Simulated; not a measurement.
## AlN (P6_3mc): the host for defect calculations

Aim: the runs on the perfect crystal AlN (P6_3mc) that a defect calculation needs first.

Method: plane-wave PAW DFT, LDA; relaxation of the defect-free supercell from its symmetric sites, in the first sound run; inputs show where later runs differ.

**1. Set-up**

The cell holds 128 atoms: 64 Al and 64 N. Its edges and angles: a = 14.568 Å, b = 14.568 Å, c = 11.658 Å, α = 125.1°, β = 125.1°, γ = 94.5°.

**2. Defect free supercell relaxed from its symmetric sites**

This cell, the one that will hold the defects, is built from the relaxed host. Its coarser k-points can move the atoms a little, so it is relaxed from the symmetric sites, as the reference for the test of stability.

Contents of pristine.symmetric/input.yaml:

```yaml
crystal:
  lattice:
    - [-9.2663134226, 5.3499085489, 9.8865429035]
    - [9.2663134226, -5.3499085489, 9.8865429035]
    - [3.0887711409, 5.3499085489, -9.8865429035]
  atoms:
    - { symbol: Al, position: [0.2075852207, 0.040918554, 0.0] }
    - { symbol: Al, position: [0.2075852207, 0.290918554, 0.25] }
    - { symbol: Al, position: [0.4575852207, 0.040918554, 0.25] }
    - { symbol: Al, position: [0.4575852207, 0.290918554, 0.0] }
    - { symbol: Al, position: [0.165918554, 0.0825852207, 0.25] }
    - { symbol: Al, position: [0.165918554, 0.3325852207, 0.0] }
    - { symbol: Al, position: [0.415918554, 0.0825852207, 0.0] }
    - { symbol: Al, position: [0.415918554, 0.3325852207, 0.25] }
    - { symbol: "N", position: [0.0114147793, 0.178081446, 0.0] }
    - { symbol: "N", position: [0.0114147793, 0.4280814459, 0.25] }
    - { symbol: "N", position: [0.2614147793, 0.178081446, 0.25] }
    - { symbol: "N", position: [0.2614147793, 0.4280814459, 0.0] }
    - { symbol: "N", position: [0.053081446, 0.1364147793, 0.25] }
    - { symbol: "N", position: [0.053081446, 0.3864147793, 0.0] }
    - { symbol: "N", position: [0.3030814459, 0.1364147793, 0.0] }
    - { symbol: "N", position: [0.3030814459, 0.3864147793, 0.25] }
    - { symbol: Al, position: [0.2075852207, 0.040918554, 0.5] }
    - { symbol: Al, position: [0.2075852207, 0.290918554, 0.75] }
    - { symbol: Al, position: [0.4575852207, 0.040918554, 0.75] }
    - { symbol: Al, position: [0.4575852207, 0.290918554, 0.5] }
    - { symbol: Al, position: [0.165918554, 0.0825852207, 0.75] }
    - { symbol: Al, position: [0.165918554, 0.3325852207, 0.5] }
    - { symbol: Al, position: [0.415918554, 0.0825852207, 0.5] }
    - { symbol: Al, position: [0.415918554, 0.3325852207, 0.75] }
    - { symbol: "N", position: [0.0114147793, 0.178081446, 0.5] }
    - { symbol: "N", position: [0.0114147793, 0.4280814459, 0.75] }
    - { symbol: "N", position: [0.2614147793, 0.178081446, 0.75] }
    - { symbol: "N", position: [0.2614147793, 0.4280814459, 0.5] }
    - { symbol: "N", position: [0.053081446, 0.1364147793, 0.75] }
    - { symbol: "N", position: [0.053081446, 0.3864147793, 0.5] }
    - { symbol: "N", position: [0.3030814459, 0.1364147793, 0.5] }
    - { symbol: "N", position: [0.3030814459, 0.3864147793, 0.75] }
    - { symbol: Al, position: [0.2075852207, 0.540918554, 0.0] }
    - { symbol: Al, position: [0.2075852207, 0.790918554, 0.25] }
    - { symbol: Al, position: [0.4575852207, 0.540918554, 0.25] }
    - { symbol: Al, position: [0.4575852207, 0.790918554, 0.0] }
    - { symbol: Al, position: [0.165918554, 0.5825852207, 0.25] }
    - { symbol: Al, position: [0.165918554, 0.8325852207, 0.0] }
    - { symbol: Al, position: [0.415918554, 0.5825852207, 0.0] }
    - { symbol: Al, position: [0.415918554, 0.8325852207, 0.25] }
    - { symbol: "N", position: [0.0114147793, 0.678081446, 0.0] }
    - { symbol: "N", position: [0.0114147793, 0.928081446, 0.25] }
    - { symbol: "N", position: [0.2614147793, 0.678081446, 0.25] }
    - { symbol: "N", position: [0.2614147793, 0.928081446, 0.0] }
    - { symbol: "N", position: [0.053081446, 0.6364147793, 0.25] }
    - { symbol: "N", position: [0.053081446, 0.8864147793, 0.0] }
    - { symbol: "N", position: [0.3030814459, 0.6364147793, 0.0] }
    - { symbol: "N", position: [0.3030814459, 0.8864147793, 0.25] }
    - { symbol: Al, position: [0.2075852207, 0.540918554, 0.5] }
    - { symbol: Al, position: [0.2075852207, 0.790918554, 0.75] }
    - { symbol: Al, position: [0.4575852207, 0.540918554, 0.75] }
    - { symbol: Al, position: [0.4575852207, 0.790918554, 0.5] }
    - { symbol: Al, position: [0.165918554, 0.5825852207, 0.75] }
    - { symbol: Al, position: [0.165918554, 0.8325852207, 0.5] }
    - { symbol: Al, position: [0.415918554, 0.5825852207, 0.5] }
    - { symbol: Al, position: [0.415918554, 0.8325852207, 0.75] }
    - { symbol: "N", position: [0.0114147793, 0.678081446, 0.5] }
    - { symbol: "N", position: [0.0114147793, 0.928081446, 0.75] }
    - { symbol: "N", position: [0.2614147793, 0.678081446, 0.75] }
    - { symbol: "N", position: [0.2614147793, 0.928081446, 0.5] }
    - { symbol: "N", position: [0.053081446, 0.6364147793, 0.75] }
    - { symbol: "N", position: [0.053081446, 0.8864147793, 0.5] }
    - { symbol: "N", position: [0.3030814459, 0.6364147793, 0.5] }
    - { symbol: "N", position: [0.3030814459, 0.8864147793, 0.75] }
    - { symbol: Al, position: [0.7075852207, 0.040918554, 0.0] }
    - { symbol: Al, position: [0.7075852207, 0.290918554, 0.25] }
    - { symbol: Al, position: [0.9575852207, 0.040918554, 0.25] }
    - { symbol: Al, position: [0.9575852207, 0.290918554, 0.0] }
    - { symbol: Al, position: [0.665918554, 0.0825852207, 0.25] }
    - { symbol: Al, position: [0.665918554, 0.3325852207, 0.0] }
    - { symbol: Al, position: [0.915918554, 0.0825852207, 0.0] }
    - { symbol: Al, position: [0.915918554, 0.3325852207, 0.25] }
    - { symbol: "N", position: [0.5114147793, 0.178081446, 0.0] }
    - { symbol: "N", position: [0.5114147793, 0.4280814459, 0.25] }
    - { symbol: "N", position: [0.7614147793, 0.178081446, 0.25] }
    - { symbol: "N", position: [0.7614147793, 0.4280814459, 0.0] }
    - { symbol: "N", position: [0.553081446, 0.1364147793, 0.25] }
    - { symbol: "N", position: [0.553081446, 0.3864147793, 0.0] }
    - { symbol: "N", position: [0.803081446, 0.1364147793, 0.0] }
    - { symbol: "N", position: [0.803081446, 0.3864147793, 0.25] }
    - { symbol: Al, position: [0.7075852207, 0.040918554, 0.5] }
    - { symbol: Al, position: [0.7075852207, 0.290918554, 0.75] }
    - { symbol: Al, position: [0.9575852207, 0.040918554, 0.75] }
    - { symbol: Al, position: [0.9575852207, 0.290918554, 0.5] }
    - { symbol: Al, position: [0.665918554, 0.0825852207, 0.75] }
    - { symbol: Al, position: [0.665918554, 0.3325852207, 0.5] }
    - { symbol: Al, position: [0.915918554, 0.0825852207, 0.5] }
    - { symbol: Al, position: [0.915918554, 0.3325852207, 0.75] }
    - { symbol: "N", position: [0.5114147793, 0.178081446, 0.5] }
    - { symbol: "N", position: [0.5114147793, 0.4280814459, 0.75] }
    - { symbol: "N", position: [0.7614147793, 0.178081446, 0.75] }
    - { symbol: "N", position: [0.7614147793, 0.4280814459, 0.5] }
    - { symbol: "N", position: [0.553081446, 0.1364147793, 0.75] }
    - { symbol: "N", position: [0.553081446, 0.3864147793, 0.5] }
    - { symbol: "N", position: [0.803081446, 0.1364147793, 0.5] }
    - { symbol: "N", position: [0.803081446, 0.3864147793, 0.75] }
    - { symbol: Al, position: [0.7075852207, 0.540918554, 0.0] }
    - { symbol: Al, position: [0.7075852207, 0.790918554, 0.25] }
    - { symbol: Al, position: [0.9575852207, 0.540918554, 0.25] }
    - { symbol: Al, position: [0.9575852207, 0.790918554, 0.0] }
    - { symbol: Al, position: [0.665918554, 0.5825852207, 0.25] }
    - { symbol: Al, position: [0.665918554, 0.8325852207, 0.0] }
    - { symbol: Al, position: [0.915918554, 0.5825852207, 0.0] }
    - { symbol: Al, position: [0.915918554, 0.8325852207, 0.25] }
    - { symbol: "N", position: [0.5114147793, 0.678081446, 0.0] }
    - { symbol: "N", position: [0.5114147793, 0.928081446, 0.25] }
    - { symbol: "N", position: [0.7614147793, 0.678081446, 0.25] }
    - { symbol: "N", position: [0.7614147793, 0.928081446, 0.0] }
    - { symbol: "N", position: [0.553081446, 0.6364147793, 0.25] }
    - { symbol: "N", position: [0.553081446, 0.8864147793, 0.0] }
    - { symbol: "N", position: [0.803081446, 0.6364147793, 0.0] }
    - { symbol: "N", position: [0.803081446, 0.8864147793, 0.25] }
    - { symbol: Al, position: [0.7075852207, 0.540918554, 0.5] }
    - { symbol: Al, position: [0.7075852207, 0.790918554, 0.75] }
    - { symbol: Al, position: [0.9575852207, 0.540918554, 0.75] }
    - { symbol: Al, position: [0.9575852207, 0.790918554, 0.5] }
    - { symbol: Al, position: [0.665918554, 0.5825852207, 0.75] }
    - { symbol: Al, position: [0.665918554, 0.8325852207, 0.5] }
    - { symbol: Al, position: [0.915918554, 0.5825852207, 0.5] }
    - { symbol: Al, position: [0.915918554, 0.8325852207, 0.75] }
    - { symbol: "N", position: [0.5114147793, 0.678081446, 0.5] }
    - { symbol: "N", position: [0.5114147793, 0.928081446, 0.75] }
    - { symbol: "N", position: [0.7614147793, 0.678081446, 0.75] }
    - { symbol: "N", position: [0.7614147793, 0.928081446, 0.5] }
    - { symbol: "N", position: [0.553081446, 0.6364147793, 0.75] }
    - { symbol: "N", position: [0.553081446, 0.8864147793, 0.5] }
    - { symbol: "N", position: [0.803081446, 0.6364147793, 0.5] }
    - { symbol: "N", position: [0.803081446, 0.8864147793, 0.75] }
basis:
  ecutwfc: 420
  xc_grid: 2
hamiltonian:
  xc: lda
kpoints:
  mp_grid: { grid: [1, 1, 1] }
scf:
  occupations: { method: fermi_dirac, width: 0.01 }
  max_iter: 80
output:
  forces: true
relax:
  f_tol: 0.01
  max_steps: 60
  escape_saddle: false
checkpoint:
  write: "../pristine.symmetric.run"
  compress: false
  write_wavefunctions: false
  write_every: 100000
```

On the command line:

```bash
> dft run input.yaml --threads 4 --pin off --max-ram 7536MiB --backend cpu --events-out ev --progress --plain --runs-dir out
```

Numbers of over 12 decimals in the logs are rounded to 6 here.

The program printed:

```text
[... repeated set-up lines and file paths are left out, and long positions are rounded to six places ...]
Engine: dft, x86_64-unknown-linux-gnu
Pseudopotentials: kind: paw
Pseudopotential: Al, paw, valence charge 3, recommended cutoff 420 eV (normal), Al.paw
Pseudopotential: N, paw, valence charge 5, recommended cutoff 420 eV (normal), N.paw
Functional definition: SPW92
  exchange = slater_x
  correlation = pw_c
Crystal: 128 atoms, lattice volume = 1306.973 Å³
Basis set: ecut = 420 eV, 25531 PW (Γ), exchange–correlation on 200×200×160 points (8 copies of the dense FFT grid, shifted against one another)
Bands: 384, of which v1, the nominal top of the filled ones, is band 256 counted from 1 (255 counted from 0)
Symmetry: 128 space group operations
Space group: P63mc (ITA 186), of the structure as read, at distance tolerance 1.1e-4 Å
k-points: 1
Non-local potential: Al, projectors of the file, l = 0: 2, l = 1: 2, l = 2: 1
Non-local potential: N, projectors of the file, l = 0: 2, l = 1: 2, l = 2: 1
PAW form: soft (Blöchl's): semilocal exchange-correlation on the pseudo side does not see the compensation charge
PAW frozen core: Al, regenerated for the run's functional, and the local potential with it (the file was generated under x = pbe(κ = 0.804, μ = 0.219515), c = pbe(β = 0.066725))
PAW frozen core: N, regenerated for the run's functional, and the local potential with it (the file was generated under x = pbe(κ = 0.804, μ = 0.219515), c = pbe(β = 0.066725))
PAW one-centre angular grid: Al, 110 points (default); XC on 64 Gauss nodes
PAW one-centre angular grid: N, 110 points (default); XC on 64 Gauss nodes
Initial density: superposition of atomic densities (neutral atoms: chi_scale 0, normalization atom), corrected by the library's trained network
Initial wavefunctions: pseudopotential atomic-orbital guess
Functional: x = slater, c = lda
SCF iter   1: F=—  HF=-56950.179618 eV  |F-HF|=—  |Δ(HF+E_count)|=         —  Δρ=8.55e-3  dr2=1.07e0  ethr=1.77e-3  ⟨swp⟩=7.0  Hψ=1759  notcnv=0  defer=33
preconditioner: auto → Resta (q_TF=auto, 2.334 Å⁻¹)  ε∞=4.2  [insulator: Δε(μ)=4.339 eV  Ē_g=13.068 eV  σ=0.010 eV  W_gap=1.00  n_scr=288 (ndim 8)  ℏωp=23.2 eV  f_vac=0.000  D(μ)=0.00/eV (n_scr^D=0)  ε∞_Penn≈4.2]
SCF iter   2: F=—  HF=-56949.846521 eV  |F-HF|=—  |Δ(HF+E_count)|=   3.33e-1  Δρ=2.98e-3  dr2=6.03e-2  ethr=2.10e-4  ⟨swp⟩=3.0  Hψ=607  notcnv=0  defer=121
SCF iter   3: F=—  HF=-56949.825477 eV  |F-HF|=—  |Δ(HF+E_count)|=   2.10e-2  Δρ=1.29e-3  dr2=1.27e-2  ethr=1.18e-5  ⟨swp⟩=2.0  Hψ=264  notcnv=0  defer=121
SCF iter   4: F=—  HF=-56949.820128 eV  |F-HF|=—  |Δ(HF+E_count)|=   5.35e-3  Δρ=1.14e-4  dr2=9.25e-5  ethr=2.47e-6  ⟨swp⟩=2.0  Hψ=518  notcnv=0  defer=121
SCF iter   5: F=—  HF=-56949.821096 eV  |F-HF|=—  |Δ(HF+E_count)|=   9.69e-4  Δρ=2.13e-5  dr2=3.24e-6  ethr=1.81e-8  ⟨swp⟩=3.0  Hψ=649  notcnv=0  defer=121
SCF iter   6: F=-56949.821095 eV  HF=-56949.821095 eV  |F-HF|=1.53e-10  |Δ(HF+E_count)|=   9.72e-7  Δρ=1.47e-6  dr2=1.35e-8  ethr=4.88e-10  ⟨swp⟩=3.0  Hψ=900  notcnv=0
SCF 1 converged in 6 iterations: F = -56949.821095 eV  dr2 = 1.35e-8
  greatest PAW one-centre occupation: 0.781 electrons in one spin orbital (limit 2), on the N atom at site 123 (counted from 0), in its partial waves of l = 0
relax step   1: F+E_penalty+E_count = -56949.82109545 eV  Δ(F+E_penalty+E_count) = +0.000e0 eV  max|allowed force component| = 1.516e-2 eV/Å  Δτ_max = 0.0000 Å  (6 SCF iters, dr2 threshold 2.50e-6 eV, accepted)
Initial density: handed on by an earlier stage of this run
Initial wavefunctions: those handed on with the density
iter 1 solved again at ethr=7.15e-8 eV; its pass at ethr=3.10e-3 eV (dr2=3.66e-4 eV) is discarded
SCF iter   1: F=—  HF=-56949.821165 eV  |F-HF|=—  |Δ(HF+E_count)|=         —  Δρ=1.59e-4  dr2=3.72e-4  ethr=7.15e-8  ⟨swp⟩=2.0  Hψ=923  notcnv=0  defer=121
SCF iter   2: F=—  HF=-56949.821084 eV  |F-HF|=—  |Δ(HF+E_count)|=   8.06e-5  Δρ=8.76e-5  dr2=1.08e-4  ethr=7.15e-8  ⟨swp⟩=2.0  Hψ=460  notcnv=0  defer=121
SCF iter   3: F=—  HF=-56949.821045 eV  |F-HF|=—  |Δ(HF+E_count)|=   3.87e-5  Δρ=8.29e-6  dr2=5.06e-7  ethr=2.11e-8  ⟨swp⟩=2.0  Hψ=455  notcnv=0  defer=121
SCF iter   4: F=—  HF=-56949.821970 eV  |F-HF|=—  |Δ(HF+E_count)|=   9.24e-4  Δρ=2.14e-6  dr2=4.40e-8  ethr=1.95e-11  ⟨swp⟩=3.0  Hψ=900  notcnv=0
SCF iter   5: F=-56949.821970 eV  HF=-56949.821970 eV  |F-HF|=8.15e-10  |Δ(HF+E_count)|=   1.00e-8  Δρ=6.68e-7  dr2=3.05e-9  ethr=8.60e-12  ⟨swp⟩=1.0  Hψ=906  notcnv=0
SCF 2 converged in 5 iterations: F = -56949.821970 eV  dr2 = 3.05e-9
relax step   2: F+E_penalty+E_count = -56949.82196953 eV  Δ(F+E_penalty+E_count) = -8.741e-4 eV  max|allowed force component| = 8.995e-3 eV/Å  Δτ_max = 0.0012 Å  (5 SCF iters, accepted)
SCF converged after 5 iterations
Free energy (F): -56949.821970 eV
Harris-Foulkes:  -56949.821970 eV  (|F-HF|=8.15e-10)
Internal energy: -56949.821970 eV  (E = F + TS)
E sigma→0 (E₀):  -56949.821970 eV
Fermi energy:    9.320032 eV
--- Per-component energies (eV) ---
  E_band       = 949.218769
  E_kinetic    = 10230.953908
  E_local      = -14255.366785  (includes V_loc(G=0)·N_el)
  E_nonlocal   = 3686.476968
  E_hartree    = 4889.250823
  E_xc         = -6453.658983
  E_vxc        = -6905.148447  (∫ρ·V_xc dr)
  E_paw        = -35975.555079  (= ΣΔE_a)
  E_vpaw       = -1586.209488  (= ΣTr[D̂ρ^β])
  E_aug_tail   = 0.005836  (compensation charges beyond the density's cutoff)
  E_ewald      = -19080.617334
  E_core_change = 8.688676  (= ΣΔE_core)
  E_smearing   = -0.000000  (= −TS)
  E_closure    = 0.000000  (closes the sum)
  Σ components = -56949.821970   (vs F -56949.821970, Δ=0.00e0)
--- Forces (eV/Å), atoms counted from 1 ---
  atom   1  Al    -0.00453842     0.00262026    -0.00899526
  atom   2  Al    -0.00453842     0.00262026    -0.00899526
  atom   3  Al    -0.00453842     0.00262026    -0.00899526
  atom   4  Al    -0.00453842     0.00262026    -0.00899526
  atom   5  Al     0.00453842    -0.00262026    -0.00899526
  atom   6  Al     0.00453842    -0.00262026    -0.00899526
  atom   7  Al     0.00453842    -0.00262026    -0.00899526
  atom   8  Al     0.00453842    -0.00262026    -0.00899526
  atom   9  N      0.00812734    -0.00469232     0.00899540
  atom  10  N      0.00812734    -0.00469232     0.00899540
  atom  11  N      0.00812734    -0.00469232     0.00899540
  atom  12  N      0.00812734    -0.00469232     0.00899540
  atom  13  N     -0.00812734     0.00469232     0.00899540
  atom  14  N     -0.00812734     0.00469232     0.00899540
  atom  15  N     -0.00812734     0.00469232     0.00899540
  atom  16  N     -0.00812734     0.00469232     0.00899540
  atom  17  Al    -0.00453842     0.00262026    -0.00899526
  atom  18  Al    -0.00453842     0.00262026    -0.00899526
  atom  19  Al    -0.00453842     0.00262026    -0.00899526
  atom  20  Al    -0.00453842     0.00262026    -0.00899526
  atom  21  Al     0.00453842    -0.00262026    -0.00899526
  atom  22  Al     0.00453842    -0.00262026    -0.00899526
  atom  23  Al     0.00453842    -0.00262026    -0.00899526
  atom  24  Al     0.00453842    -0.00262026    -0.00899526
[...]
atom 121  N      0.00812734    -0.00469232     0.00899540
  atom 122  N      0.00812734    -0.00469232     0.00899540
  atom 123  N      0.00812734    -0.00469232     0.00899540
  atom 124  N      0.00812734    -0.00469232     0.00899540
  atom 125  N     -0.00812734     0.00469232     0.00899540
  atom 126  N     -0.00812734     0.00469232     0.00899540
  atom 127  N     -0.00812734     0.00469232     0.00899540
  atom 128  N     -0.00812734     0.00469232     0.00899540
  max |Σ_I F_I| component: 8.99e-6 eV/Å
--- Relaxed structure (2 steps of the walk, 2 accepted, 0 SCFs on fresh bases) ---
  F+E_penalty+E_count = -56949.82196953 eV   max|allowed force component| = 8.995e-3 eV/Å
  atoms:
    - { symbol: Al, position: [0.207536, 0.040956, 4.163336342344337e-17] }
    - { symbol: Al, position: [0.207536, 0.290956, 0.25] }
    - { symbol: Al, position: [0.457536, 0.040956, 0.250000] }
    - { symbol: Al, position: [0.457536, 0.290956, 4.163336342344337e-17] }
    - { symbol: Al, position: [0.165956, 0.082536, 0.250000] }
    - { symbol: Al, position: [0.165956, 0.332536, 0.0] }
    - { symbol: Al, position: [0.415956, 0.082536, 5.551115123125783e-17] }
    - { symbol: Al, position: [0.415956, 0.332536, 0.250000] }
    - { symbol: N, position: [0.011367, 0.178141, -5.551115123125783e-17] }
    - { symbol: N, position: [0.011367, 0.428141, 0.250000] }
    - { symbol: N, position: [0.261367, 0.178141, 0.25] }
    - { symbol: N, position: [0.261367, 0.428141, -2.7755575615628914e-17] }
    - { symbol: N, position: [0.053141, 0.136367, 0.25] }
    - { symbol: N, position: [0.053141, 0.386367, 0.0] }
    - { symbol: N, position: [0.303141, 0.136367, 2.7755575615628914e-17] }
    - { symbol: N, position: [0.303141, 0.386367, 0.25] }
    - { symbol: Al, position: [0.207536, 0.040956, 0.500000] }
    - { symbol: Al, position: [0.207536, 0.290956, 0.75] }
    - { symbol: Al, position: [0.457536, 0.040956, 0.750000] }
    - { symbol: Al, position: [0.457536, 0.290956, 0.500000] }
    - { symbol: Al, position: [0.165956, 0.082536, 0.750000] }
    - { symbol: Al, position: [0.165956, 0.332536, 0.5] }
    - { symbol: Al, position: [0.415956, 0.082536, 0.5] }
    - { symbol: Al, position: [0.415956, 0.332536, 0.750000] }
    - { symbol: N, position: [0.011367, 0.178141, 0.500000] }
    - { symbol: N, position: [0.011367, 0.428141, 0.75] }
    - { symbol: N, position: [0.261367, 0.178141, 0.75] }
    - { symbol: N, position: [0.261367, 0.428141, 0.500000] }
    - { symbol: N, position: [0.053141, 0.136367, 0.75] }
    - { symbol: N, position: [0.053141, 0.386367, 0.5] }
    - { symbol: N, position: [0.303141, 0.136367, 0.500000] }
    - { symbol: N, position: [0.303141, 0.386367, 0.75] }
    - { symbol: Al, position: [0.207536, 0.540956, -5.551115123125783e-17] }
    - { symbol: Al, position: [0.207536, 0.790956, 0.250000] }
    - { symbol: Al, position: [0.457536, 0.540956, 0.25] }
    - { symbol: Al, position: [0.457536, 0.790956, 0.0] }
    - { symbol: Al, position: [0.165956, 0.582536, 0.250000] }
    - { symbol: Al, position: [0.165956, 0.832536, -2.220446049250313e-16] }
    - { symbol: Al, position: [0.415956, 0.582536, -1.3877787807814457e-17] }
    - { symbol: Al, position: [0.415956, 0.832536, 0.250000] }
    - { symbol: N, position: [0.011367, 0.678141, -1.1102230246251565e-16] }
    - { symbol: N, position: [0.011367, 0.928141, 0.250000] }
    - { symbol: N, position: [0.261367, 0.678141, 0.250000] }
    - { symbol: N, position: [0.261367, 0.928141, -3.3306690738754696e-16] }
    - { symbol: N, position: [0.053141, 0.636367, 0.250000] }
    - { symbol: N, position: [0.053141, 0.886367, -1.1102230246251565e-16] }
    - { symbol: N, position: [0.303141, 0.636367, -2.7755575615628914e-17] }
    - { symbol: N, position: [0.303141, 0.886367, 0.250000] }
[...]
- { symbol: Al, position: [0.707536, 0.540956, 0.5] }
    - { symbol: Al, position: [0.707536, 0.790956, 0.75] }
    - { symbol: Al, position: [0.957536, 0.540956, 0.750000] }
    - { symbol: Al, position: [0.957536, 0.790956, 0.500000] }
    - { symbol: Al, position: [0.665956, 0.582536, 0.75] }
    - { symbol: Al, position: [0.665956, 0.832536, 0.5] }
    - { symbol: Al, position: [0.915956, 0.582536, 0.5] }
    - { symbol: Al, position: [0.915956, 0.832536, 0.750000] }
    - { symbol: N, position: [0.511367, 0.678141, 0.500000] }
    - { symbol: N, position: [0.511367, 0.928141, 0.750000] }
    - { symbol: N, position: [0.761367, 0.678141, 0.750000] }
    - { symbol: N, position: [0.761367, 0.928141, 0.500000] }
    - { symbol: N, position: [0.553141, 0.636367, 0.75] }
    - { symbol: N, position: [0.553141, 0.886367, 0.500000] }
    - { symbol: N, position: [0.803141, 0.636367, 0.500000] }
    - { symbol: N, position: [0.803141, 0.886367, 0.750000] }
```

It took 5.7 s on 4 threads of AMD EPYC 9R45, shared host; peak memory 1.7 GiB; 20 s of CPU time.

No atom moved by 0.005 Å in the relaxation.

(Part 1 of 2 ends here.)

[Logs are printed without paths, hosts, clocks, repeated set-up lines and the standing remarks that a program may print on its own settings, such as how far it seeks lower states.]

[Hosts, paths, dates, database ids (printed as entryN), source tags and the programs' standing remarks are cut or masked in the printed files.]

[Runs of the host that timed out are not shown.]

[For some hosts the program warned that the k-mesh of the response run may be too coarse for force constants and the static dielectric constant; such warnings are not always shown.]
